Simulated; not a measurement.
```xyz
8
Lattice="2.164 1.249 18.505 -2.164 1.249 18.505 0.000 -2.499 18.505" Properties=species:S:1:pos:R:3 pbc="T T T" subject="A hypothetical structure for FeTe4Pb3" method="DFT, PBEsol, plane-wave PAW, files of the set soft_1, scalar-relativistic, ferromagnetic start, cell and ions relaxed at zero pressure; PAW set soft_1 (and 1 further level or step)" program="unnamed code" settings_of_one_run="cutoff 420 eV, 7×7×7 k-mesh, Fermi-Dirac occupations, smearing width 0.05 eV, collinear spin, PAW set soft 1, starting moments 0 0 0 0 0 0 0 3 μB" cost="2 runs, 22 min in all on 4 threads of Arm Neoverse V1, shared host (the runs of this entry)" notes="The run is spin-polarised, with a total moment of 3.16 μB a cell (absolute 3.26). Bands cross the Fermi level, so it is a metal or semimetal at this level. Spin-orbit coupling is left out, which can matter for elements this heavy." space_group_relaxed="R3m" conventional_cell="a = 4.328, b = 4.328, c = 55.515 Å; α = 90.0°, β = 90.0°, γ = 120.0°" volume_per_atom="37.52 Å³ (guess 28.57)" total_moment="3.16 μB in the cell of 8 atoms"
Pb    0.000    0.000   28.437
Pb    0.000    0.000   41.770
Pb    0.000    0.000   -0.382
Te    0.000    0.000   16.431
Te    0.000    0.000   31.883
Te    0.000    0.000   45.258
Te    0.000    0.000    3.078
Fe    0.000    0.000   13.881
```

[Logs are printed without paths, hosts, clocks, repeated set-up lines and the standing remarks that a program may print on its own settings, such as how far it seeks lower states.]

[Hosts, paths, dates, database ids (printed as entryN), source tags and the programs' standing remarks are cut or masked in the printed files.]
